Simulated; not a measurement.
## Cs on Rh(111), ontop start, 2x2 cell: work function, bands and core levels

Wanted: core-level shifts and unfolded surface bands for Cs on Rh(111), ontop start, 2x2 cell.

Program: an electronic-structure code. Level of theory: DFT, PBE, plane-wave PAW, scalar-relativistic; PAW set soft_1, in the first sound run; inputs show where later runs differ. Results are calculated unless marked as measured.

## Step 1: The structure

The cell holds 4 atoms: 4 Rh. Cell: a = 2.708 Å, b = 2.708 Å, c = 21.634 Å, α = 90.0°, β = 90.0°, γ = 60.0°. It derives from Rh. Vacuum lies along c.

## Step 2: The clean face

The clean face is the reference for what the added atoms change.

Input file input.yaml:

```yaml
crystal:
  lattice:
    - [2.7082189719, 0.0, 0.0]
    - [1.354109486, 2.3453864287, 0.0]
    - [0.0, 0.0, 21.633754593]
  atoms:
    - { symbol: Rh, position: [0.0, 0.0, 0.65331954] }
    - { symbol: Rh, position: [0.666666667, 0.666666667, 0.551106513] }
    - { symbol: Rh, position: [0.333333333, 0.333333333, 0.448893487] }
    - { symbol: Rh, position: [0.0, 0.0, 0.34668046] }
kpoints:
  mp_grid: { grid: [18, 18, 1] }
scf:
  occupations: { method: fermi_dirac, width: 0.05 }
  n_extra_bands: 12
hamiltonian:
  xc: pbe
  pseudopotentials: { kind: paw, paw: { folder: soft_1 } }
output:
  forces: true
  write_potential: true
  volumetric_format: []
  dos:
    projected: true
    de: 0.05
    e_range: [-30, 12]
    method: { smearing: { sigma: 0.1, scheme: gaussian } }
efield:
  axis: 3
  dipole_correction: true
relax:
  f_tol: 0.03
  max_steps: 50
  constraints: [{ sites: [2, 3] }]
```

Command:

```console
dft run input.yaml --threads 8 --pin off --max-ram 40960MiB --backend cuda --events-out ev --progress --plain --runs-dir out
```

Numbers of over 12 decimals in the logs are rounded to 6 here.

The program printed:

```text
The last accepted step is kept in <dir> (removed where the run ends without a failure and the disk answers)
scf.n_extra_bands = 12 over 34 filled bands (N_el = 68.0): the run solves 46 bands
Engine: dft, aarch64-unknown-linux-gnu
Pseudopotentials: kind: paw
Pseudopotential: Rh, paw, valence charge 17, recommended cutoff 420 eV (normal), soft_1/Rh.paw
Functional definition: PBE
  parameter kappa = 0.804
  parameter beta = 0.066725
  exchange = pbe_x(kappa = kappa, mu = beta*pi^2/3)
  correlation = pbe_c(beta = beta)
[...]
Crystal: 4 atoms, lattice volume = 137.414 Å³
Basis set: ecut = 420 eV, 2719 PW (Γ), exchange–correlation on 40×40×300 points (8 copies of the dense FFT grid, shifted against one another)
Bands: 46, of which v1, the nominal top of the filled ones, is band 34 counted from 1 (33 counted from 0)
Symmetry: 6 space group operations
k-points: 37 of 324 (time reversal used)
Non-local potential: Rh, projectors of the file, l = 0: 3, l = 1: 2, l = 2: 2, l = 3: 1
PAW form: soft (Blöchl's): semilocal exchange-correlation on the pseudo side does not see the compensation charge
PAW one-centre angular grid: Rh, 590 points (default); XC on 64 Gauss nodes
Initial density: superposition of atomic densities (neutral atoms: chi_scale 0, normalization atom)
Initial wavefunctions: pseudopotential atomic-orbital guess
[...]
Functional: x = pbe(κ = 0.804, μ = 0.219515), c = pbe(β = 0.066725)
SCF iter   1: F=—  HF=-25611.892623 eV  |F-HF|=—  |Δ(HF+E_count)|=         —  Δρ=6.58e-2  dr2=6.13e0  ethr=3.10e-3  p=0.000 e·Å  D=1.47e-13 V/Å  ΔV_dip=-0.00 eV  dr2_dipole=9.30e-7  V_vac-E_F(+/−)=5.75/5.75 eV  ⟨swp⟩=8.2  Hψ=7797  notcnv=0  defer=38
efield: sawtooth ramp at fractional position 0.9500 (placed from the atoms, in the widest stretch of the axis that holds none; the zero of the levels goes with the place), width 0.1000; the density the first Hamiltonian is built on has a dipole p = 0.000 e·Å; the dipole correction subtracts the counter field D = 1.47e-13 V/Å, which shifts the + side's vacuum level by -0.00 eV against the − side's; the planar-averaged density in the ramp window peaks in size at 3.0e-5 e/Å³
preconditioner: auto → LDOS  [metal: Δε(μ)=0.006 eV  Ē_g=8.371 eV  σ=0.050 eV  W_gap=0.03  n_scr=16 (ndim 8)  ℏωp=19.0 eV  f_vac=0.530  D(μ)=6.37/eV (n_scr^D=60)  β→1.0]
SCF iter   2: F=—  HF=-25612.843667 eV  |F-HF|=—  |Δ(HF+E_count)|=   9.51e-1  Δρ=7.87e-2  dr2=9.66e0  ethr=3.10e-3  p=-0.000 e·Å  D=-1.90e-5 V/Å  ΔV_dip=0.00 eV  dr2_dipole=2.50e-7  V_vac-E_F(+/−)=5.30/5.30 eV  ⟨swp⟩=3.1  Hψ=4559  notcnv=0  defer=108
[...]
SCF iter   9: F=-25610.123454 eV  HF=-25610.123454 eV  |F-HF|=5.70e-8  |Δ(HF+E_count)|=   2.64e-6  Δρ=2.18e-5  dr2=4.57e-7  ethr=2.38e-8  p=0.000 e·Å  D=1.35e-7 V/Å  ΔV_dip=-0.00 eV  dr2_dipole=6.70e-12  V_vac-E_F(+/−)=5.17/5.17 eV  ⟨swp⟩=13.8  Hψ=15849  notcnv=0
SCF 1 converged in 9 iterations: F = -25610.123454 eV  dr2 = 4.57e-7
  greatest PAW one-centre occupation: 1.000 electrons in one spin orbital (limit 2), on the Rh atom at site 1 (counted from 0), in its partial waves of l = 0
relax step   1: F+E_penalty+E_count = -25610.12345424 eV  Δ(F+E_penalty+E_count) = +0.000e0 eV  max|allowed force component| = 2.529e-1 eV/Å  Δτ_max = 0.0000 Å  (9 SCF iters, dr2 threshold 2.25e-5 eV, accepted)
[...]
iter 1 solved again at ethr=2.45e-3 eV; its pass at ethr=3.10e-3 eV (dr2=1.66e0 eV) is discarded
SCF iter   1: F=—  HF=-25610.154913 eV  |F-HF|=—  |Δ(HF+E_count)|=         —  Δρ=1.33e-2  dr2=1.59e0  ethr=2.45e-3  p=0.000 e·Å  D=8.54e-7 V/Å  ΔV_dip=-0.00 eV  dr2_dipole=6.54e-1  V_vac-E_F(+/−)=5.15/5.15 eV  ⟨swp⟩=1.0  Hψ=6406  notcnv=0  defer=51
efield: sawtooth ramp at fractional position 0.9500 (handed on by an earlier solve), width 0.1000; the density the first Hamiltonian is built on has a dipole p = 0.000 e·Å; the dipole correction subtracts the counter field D = 8.54e-7 V/Å, which shifts the + side's vacuum level by -0.00 eV against the − side's; the planar-averaged density in the ramp window peaks in size at 3.4e-5 e/Å³
preconditioner: auto → LDOS  [metal: Δε(μ)=0.018 eV  Ē_g=8.266 eV  σ=0.050 eV  W_gap=0.09  n_scr=16 (ndim 8)  ℏωp=19.0 eV  f_vac=0.540  D(μ)=6.58/eV (n_scr^D=74)  β→1.0]
[...]
SCF 2 converged in 7 iterations: F = -25610.129368 eV  dr2 = 1.04e-6
[...]
relax step   2: F+E_penalty+E_count = -25610.12936807 eV  Δ(F+E_penalty+E_count) = -5.914e-3 eV  max|allowed force component| = 2.348e-1 eV/Å  Δτ_max = 0.1274 Å  (7 SCF iters, dr2 threshold 4.00e-6 eV, accepted)
[...]
SCF 3 converged in 6 iterations: F = -25610.135335 eV  dr2 = 1.58e-6
relax step   3: F+E_penalty+E_count = -25610.13533461 eV  Δ(F+E_penalty+E_count) = -5.967e-3 eV  max|allowed force component| = 1.188e-2 eV/Å  Δτ_max = 0.0500 Å  (6 SCF iters, dr2 threshold 3.45e-6 eV, accepted)
[...]
SCF 4 converged in 4 iterations: F = -25610.135336 eV  dr2 = 2.95e-8
relax step   4: F+E_penalty+E_count = -25610.13533611 eV  Δ(F+E_penalty+E_count) = -1.498e-6 eV  max|allowed force component| = 1.173e-2 eV/Å  Δτ_max = 0.0000 Å  (4 SCF iters, accepted)
[...]
SCF converged after 4 iterations
Free energy (F): -25610.135336 eV
Harris-Foulkes:  -25610.135336 eV  (|F-HF|=1.17e-8)
Internal energy: -25610.080367 eV  (E = F + TS)
E sigma→0 (E₀):  -25610.107851 eV
Entropy (-TS):   -0.054969 eV (-13.742 meV/atom)
Fermi energy:    5.899022 eV
Dipole field:    D = 0.000626 V/Å  (p = 0.000475 e·Å, saw-weighted, corrected)
Work function:   Φ+ = 5.1427 eV   Φ− = 5.1562 eV
Levels:          The Fermi level and band energies are counted from a zero that moves with the ramp; work functions are not
--- Per-component energies (eV) ---
  E_band       = -1443.497681
  E_kinetic    = 2143.727288
  E_local      = -92879.244346  (includes V_loc(G=0)·N_el)
  E_nonlocal   = 1195.198434
  E_hartree    = 45130.553909
  E_xc         = -803.740651
  E_vxc        = -1008.143247  (∫ρ·V_xc dr)
  E_paw        = -14413.661693  (= ΣΔE_a)
  E_vpaw       = -1156.132639  (= ΣTr[D̂ρ^β])
  E_aug_tail   = 0.000319  (compensation charges beyond the density's cutoff)
  E_efield     = 0.000000  (sawtooth field / dipole correction)
  E_vefield    = 0.001324  (∫n·V_field dr)
  E_ewald      = 34017.086372
  E_smearing   = -0.054969  (= −TS)
  E_closure    = 0.000000  (closes the sum)
  Σ components = -25610.135336   (vs F -25610.135336, Δ=0.00e0)
--- Forces (eV/Å), atoms counted from 1 ---
  atom   1  Rh     0.00000000    -0.00000000     0.01172515
  atom   2  Rh    -0.00000000     0.00000000    -0.00649934
  atom   3  Rh     0.00000000    -0.00000000    -0.21231914
  atom   4  Rh    -0.00000000     0.00000000     0.20714715
  max |Σ_I F_I| component: 5.38e-5 eV/Å
--- Band table (eV; the first three rows and the last of 37) ---
  k-point 0: bands = [... 30 lower, 4.0252, 4.8633, 4.8633, 5.1747, 5.1747, 5.8820, 5.8820, 6.0542, ... 8 higher]
  k-point 1: bands = [... 30 lower, 3.9204, 4.8019, 4.8029, 5.1970, 5.2512, 5.4379, 5.8574, 5.8800, ... 8 higher]
  k-point 2: bands = [... 30 lower, 3.8693, 4.6714, 4.7006, 4.8688, 5.1499, 5.2193, 5.8607, 5.8751, ... 8 higher]
  k-point 36: bands = [... 30 lower, 4.8566, 4.8863, 5.7049, 6.0580, 6.1191, 6.1247, 12.6749, 12.8717, ... 8 higher]
--- Relaxed structure (4 steps of the walk, 4 accepted, 0 SCFs on fresh bases) ---
  F+E_penalty+E_count = -25610.13533611 eV   max|allowed force component| = 1.173e-2 eV/Å
  atoms:
    - { symbol: Rh, position: [6.103106775436686e-19, -1.2206213550873377e-18, 0.649744] }
    - { symbol: Rh, position: [0.666667, 0.666667, 0.548935] }
    - { symbol: Rh, position: [0.333333, 0.333333, 0.448893] }
    - { symbol: Rh, position: [0.0, 0.0, 0.346680] }
```

It took 3.5 s on 1 × NVIDIA GB200 with 8 threads of Arm Neoverse V2, shared host; peak memory 1.2 GiB; 10 s of CPU time.

Step by step:

| step | energy less that of the first step (eV) | largest force component (eV/Å) |
| --- | --- | --- |
| 1 | 0.0000 | 0.2529 |
| 2 | -0.0059 | 0.2348 |
| 3 | -0.0119 | 0.0119 |
| 4 | -0.0119 | 0.0117 |

The run keeps the 6 symmetry operations that it works with, so distortions that break them were not tested.

The atoms that moved most (Å):

| atom | dx | dy | dz | length |
| --- | --- | --- | --- | --- |
| Rh1 | 0.000 | 0.000 | -0.077 | 0.077 |
| Rh2 | 0.000 | 0.000 | -0.047 | 0.047 |

Final coordinates:

```xyz
4
Lattice="2.7082 0.0000 0.0000 1.3541 2.3454 0.0000 0.0000 0.0000 21.6338" Properties=species:S:1:pos:R:3
Rh    0.0000    0.0000   14.0564
Rh    2.7082    1.5636   11.8755
Rh    1.3541    0.7818    9.7113
Rh    0.0000    0.0000    7.5000
```

This step gave:

| Quantity | Value |
| --- | --- |
| free energy | -25610.1353 eV |
| energy at zero smearing | -25610.1079 eV |
| smearing term TS | 0.05497 eV |
| Fermi energy | 5.899 eV |
| symmetry operations | 6 |
| zero of energy | Fermi level |
| share of occupied states in no projected shell | 0.0113 of the occupied states in the window |
| DOS at the Fermi level | 6.622 states/eV/cell |
| work function, upper face | 5.143 eV |
| work function, lower face | 5.157 eV |

The DOS has structure finer than the step of the table below, so its rows give means over 1 eV, whole bins alone (the curve runs from -9.07 to 9.32 eV). Peaks (eV: height): total -2.8: 9.81, -1.5: 8.04, -0.6: 8.27, 0.2: 9.13; Rh 4d -2.8: 9.33, -1.5: 7.56, -0.6: 7.71, 0.2: 8.56; Rh 5s -5.2: 1.10, 2.5: 0.987, 3.4: 0.973, 4.8: 0.997; Rh 5p* 6.8: 2.07, 7.8: 2.29, 8.3: 2.24, 9.0: 1.93.

* holds the states left over by the projection beside any projected weight of its own. The DOS by E, zero at the Fermi level; means over each step; values in states/eV/cell:

| E (eV) | total | Rh 4d | Rh 5s | Rh 5p* |
| --- | --- | --- | --- | --- |
| -8 | 0.00111 | 0 | 0.00109 | 1.0e-5 |
| -7 | 0.211 | 0.00398 | 0.204 | 0.00354 |
| -6 | 1.54 | 0.991 | 0.532 | 0.0181 |
| -5 | 5.69 | 4.79 | 0.835 | 0.0633 |
| -4 | 5.37 | 4.96 | 0.316 | 0.0873 |
| -3 | 6.92 | 6.54 | 0.275 | 0.101 |
| -2 | 6.84 | 6.31 | 0.406 | 0.128 |
| -1 | 6.44 | 6.02 | 0.309 | 0.111 |
| 0 | 7.07 | 6.67 | 0.311 | 0.0830 |
| 1 | 2.77 | 2.29 | 0.395 | 0.0762 |
| 2 | 1.11 | 0.396 | 0.508 | 0.206 |
| 3 | 1.21 | 0.269 | 0.547 | 0.392 |
| 4 | 1.05 | 0.163 | 0.427 | 0.464 |
| 5 | 1.40 | 0.113 | 0.363 | 0.924 |
| 6 | 1.45 | 0.0577 | 0.199 | 1.19 |
| 7 | 1.38 | 0.0251 | 0.101 | 1.25 |
| 8 | 2.53 | 0.0522 | 0.598 | 1.88 |

This run's widths, added to any smearing of the DOS itself: Gaussian 0.6 eV, Lorentzian 0.05 eV. Intensity against binding energy, zero at the Fermi level; values in % of the maximum within 13 eV:

| binding energy (eV) | 21.2 eV | 40.8 eV | 150 eV | 1486.7 eV | 5950 eV |
| --- | --- | --- | --- | --- | --- |
| -1.0 | 0.587 | 0.601 | 0.602 | 0.581 | 0.593 |
| -0.5 | 3.52 | 3.62 | 3.62 | 3.48 | 3.54 |
| 0.0 | 36.1 | 37.4 | 37.2 | 35.6 | 36.0 |
| 0.5 | 80.4 | 84.4 | 83.3 | 78.6 | 79.1 |
| 1.0 | 75.7 | 78.2 | 77.7 | 74.5 | 75.0 |
| 1.5 | 78.3 | 81.0 | 80.7 | 77.2 | 78.7 |
| 2.0 | 83.2 | 89.0 | 87.7 | 80.8 | 83.1 |
| 2.5 | 99.0 | 99.8 | 99.8 | 98.1 | 98.4 |
| 3.0 | 83.1 | 78.5 | 80.8 | 84.7 | 85.2 |
| 3.5 | 57.1 | 53.0 | 55.3 | 58.9 | 60.3 |
| 4.0 | 63.0 | 59.8 | 62.1 | 64.6 | 66.7 |
| 4.5 | 61.0 | 56.6 | 61.8 | 63.6 | 69.9 |
| 5.0 | 57.3 | 44.9 | 56.7 | 64.0 | 76.9 |
| 5.5 | 36.7 | 24.5 | 35.7 | 43.6 | 58.5 |
| 6.0 | 9.79 | 6.34 | 11.0 | 12.4 | 21.4 |
| 6.5 | 1.18 | 0.864 | 2.64 | 2.01 | 7.09 |
| 7.0 | 0.417 | 0.342 | 1.56 | 0.965 | 4.72 |
| 7.5 | 0.243 | 0.205 | 0.665 | 0.450 | 1.85 |
| 8.0 | 0.165 | 0.145 | 0.195 | 0.189 | 0.311 |
| 8.5 | 0.128 | 0.114 | 0.134 | 0.138 | 0.175 |
| 9.0 | 0.103 | 0.0927 | 0.106 | 0.110 | 0.134 |

Maxima picked by a test of local sharpness, so broad peaks and shoulders can be missing; peaks within 0.45 eV of a curve's cut are left out. Valence peaks, by row:

| photon energy (eV) | binding energy (eV) | height (% of the maximum within 13 eV) | main shell | its share (%) |
| --- | --- | --- | --- | --- |
| 21.2 | 4.15 | 63.96 | Rh 4d | 99.74 |
| 21.2 | 2.6 | 100 | Rh 4d | 99.8 |
| 21.2 | 0.65 | 83.74 | Rh 4d | 99.79 |
| 40.8 | 4.15 | 61.15 | Rh 4d | 99.89 |
| 40.8 | 2.5 | 100 | Rh 4d | 99.93 |
| 40.8 | 0.65 | 87.8 | Rh 4d | 99.91 |
| 150 | 4.2 | 63.9 | Rh 4d | 94.59 |
| 150 | 2.55 | 100 | Rh 4d | 96.74 |
| 150 | 0.65 | 86.68 | Rh 4d | 95.98 |
| 1487 | 4.9 | 64.86 | Rh 4d | 96.48 |
| 1487 | 4.15 | 65.5 | Rh 4d | 98.36 |
| 1487 | 2.65 | 100 | Rh 4d | 98.97 |
| 1487 | 0.65 | 81.9 | Rh 4d | 98.75 |
| 5950 | 5 | 77.06 | Rh 4d | 76.55 |
| 5950 | 2.65 | 100 | Rh 4d | 92.72 |
| 5950 | 0.65 | 82.47 | Rh 4d | 91.32 |

From the Fermi level. The planar mean, electrostatic potential by z:

z (Å), planar mean, electrostatic potential (eV) and a bar from the least value:
```
      0.0        5.1 ##############################
      0.5        5.2 ##############################
      1.0        5.2 ##############################
      1.5        5.2 ##############################
      2.0        5.2 ##############################
      2.5        5.2 ##############################
      3.0        5.2 ##############################
      3.5        5.2 ##############################
      4.0        5.2 ##############################
      4.5        5.1 ##############################
      5.0        5.1 ##############################
      5.5        4.8 ##############################
      6.0        4.0 #############################
      6.5        0.6 #########################
      7.0      -13.6 ###########
      7.5      -23.7 
      8.0      -13.7 ##########
      8.5       -0.8 ########################
      9.0       -7.1 #################
      9.5      -21.9 ##
     10.0      -20.2 ####
     10.5       -5.0 ###################
     11.0       -3.1 #####################
     11.5      -18.0 ######
     12.0      -23.2 #
     12.5      -10.0 ##############
     13.0       -0.8 ########################
     13.5      -11.9 ############
     14.0      -23.5 
     14.5      -15.4 #########
     15.0       -0.3 ########################
     15.5        3.8 #############################
     16.0        4.8 ##############################
     16.5        5.0 ##############################
     17.0        5.1 ##############################
     17.5        5.1 ##############################
     18.0        5.1 ##############################
     18.5        5.1 ##############################
     19.0        5.1 ##############################
     19.5        5.1 ##############################
     20.0        5.1 ##############################
     20.5        5.1 ##############################
     21.0        5.1 ##############################
```

The spectra weight each projected shell by its atomic cross section (Dirac–Hartree–Slater) and angular factor, for linear light with the analyser at 0° from the polarisation. Broadening, on top of any smearing of the DOS itself: a Gaussian of 0.6 eV and a Lorentzian of 0.05 eV plus 0 times the binding energy (full widths), Fermi edge at 300 K. Each atom is damped by exp[−depth/(λ cos θ)], θ = 75° from the normal, λ from the universal curve. Curves are cut 10 eV under the photon energy, above any shell that the free atom's threshold puts out of reach, or at the lower edge of the window: 9.1 eV at 21.2 eV, 9.1 eV at 40.8 eV, 9.1 eV at 150 eV, 9.1 eV at 1486.7 eV and 9.1 eV at 5950 eV. Dipole terms alone, which is rough above 3 keV; no background, satellites or final-state effects.

How the area divides among the shells (%):

| shell | 21.2 eV | 40.8 eV | 150 eV | 1486.7 eV | 5950 eV |
| --- | --- | --- | --- | --- | --- |
| Rh 5s | 0.1 | 0.1 | 6.0 | 2.0 | 14.0 |
| Rh 4d | 99.7 | 99.9 | 93.9 | 97.9 | 85.6 |

Cross sections used, in Mb an electron:

| shell | 21.2 eV | 40.8 eV | 150 eV | 1486.7 eV | 5950 eV |
| --- | --- | --- | --- | --- | --- |
| Rh 5s | 0.015 | 0.024 | 0.0092 | 2.5e-4 | 1.8e-5 |
| Rh 4d | 3.0 | 3.3 | 0.045 | 0.0015 | 1.7e-5 |

At the Fermi level the DOS is 6.62 states/eV a cell, and on the broadened curves Rh 4d holds 93 % of the total there.

[end of part 1 of 4]

[Logs are printed without paths, hosts, clocks, repeated set-up lines and the standing remarks that a program may print on its own settings, such as how far it seeks lower states.]

[Hosts, paths, dates, database ids (printed as entryN), source tags and the programs' standing remarks are cut or masked in the printed files.]

[Maps of the electrostatic potential energy from the program leave out the sawtooth potential of an applied field or a dipole correction, so their vacuum need not be flat; work functions include it.]
